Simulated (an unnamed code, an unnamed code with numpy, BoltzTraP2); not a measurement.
# CsRbBr2 (invented, alpha-NaFeO2 type): Seebeck coefficient, 300 K against p-type doping, fitted and tested on a withheld row

System: CsRbBr2 (invented, alpha-NaFeO2 type), 1 Rb, 1 Cs and 2 Br in the cell, space group R-3m. Cell as run: a = 8.608, b = 8.608, c = 8.608 Å, angles 33.5, 33.5, 33.5°, 4 atoms. From the study “CsRbBr2 (invented, alpha-NaFeO2 type): band edges, effective masses and transport”.

Method: DFT PBEsol, scalar-relativistic, plane waves, PAW (unnamed code). Settings shared by all rows: cutoff 420 eV. Semilocal functionals usually give gaps that are too small, and light masses that are too light along with them. Spin–orbit coupling is left out, which can shift and split bands of the heavier elements. The structure was built on a prototype and is not known to exist; its stability against other structures was not tested.

Boltzmann transport in rigid bands with a constant relaxation time, without phonon drag. Mean of the diagonal.

The table, with one value held back:

| p-type doping (cm⁻³) | Seebeck coefficient, 300 K (μV/K) |
| --- | --- |
| 1.000e17 | 983.6 |
| 1.000e18 | 785.2 |
| 3.000e18 | ? |
| 1.000e19 | 586.9 |
| 3.000e19 | 492.6 |
| 1.000e20 | 390.1 |
| 3.000e20 | 298.8 |
| 1.000e21 | 204.6 |

**Question.** Choose a law, fit it, and give the withheld Seebeck coefficient, 300 K (p-type doping = 3.000e18 cm⁻³).

**Law.** For a non-degenerate semiconductor the Seebeck coefficient moves by (k/e) ln 10 = 198 μV/K for each decade of carriers, a straight line in log10 n. Only rows with |S| over 200 μV/K (a picked bound, near the onset of degeneracy) and past any maximum of |S| are used. In symbols, S = c0 + c1 log10 n, with Seebeck coefficient, 300 K in μV/K.

**Fit.** Least squares on 7 rows: the means are 19.2791 for log10 n and 534.543 for the value; the sums about the means are Sxx = 11.8636 and Sxy = -2321.3. So c1 = Sxy/Sxx = -195.665 and c0 = 534.543 − c1 × 19.2791 = 4306.8.

| p-type doping (cm⁻³) | log10 n | computed | fit | computed − fit |
| --- | --- | --- | --- | --- |
| 1.000e17 | 17 | 983.6 | 980.50 | 3.10 |
| 1.000e18 | 18 | 785.2 | 784.83 | 0.37 |
| 1.000e19 | 19 | 586.9 | 589.17 | -2.27 |
| 3.000e19 | 19.477 | 492.6 | 495.83 | -3.23 |
| 1.000e20 | 20 | 390.1 | 393.50 | -3.40 |
| 3.000e20 | 20.477 | 298.8 | 300.17 | -1.37 |
| 1.000e21 | 21 | 204.6 | 197.84 | 6.76 |

The slope is -196 μV/K a decade, 99 % of the non-degenerate 198.

**Prediction.** At p-type doping = 3.000e18 cm⁻³, log10 n = 18.477, so the law predicts 691.50 μV/K. The computed value is 690.6 μV/K, 0.90 below the prediction (0.1 % of it). The row lies between fitted rows, so this is an interpolation. The miss is smaller than the rms residual of the fit, 3.48.

Measured cost of this study's runs, whether or not they are used above (unnamed code, PBEsol, CsRbBr2, 4 atoms, k-mesh 6×6×6, cutoff 420 eV), all on 2 threads of Intel Xeon Platinum 8488C (Sapphire Rapids), shared host:

| run | dense mesh | runs | wall time |
| --- | --- | --- | --- |
| SCF | – | 1 | 3.3 s |
| cell relaxation | – | 2 | 5.1 to 14 s each |
| SCF, dense-mesh levels and bands, from a saved state | 18×18×18 | 1 | 31 s |
| SCF and states at listed k-points, from a saved state | – | 3 | 3 to 13 s each |

[Hosts, paths, dates, database ids (printed as entryN), source tags and the programs' standing remarks are cut or masked in the printed files.]
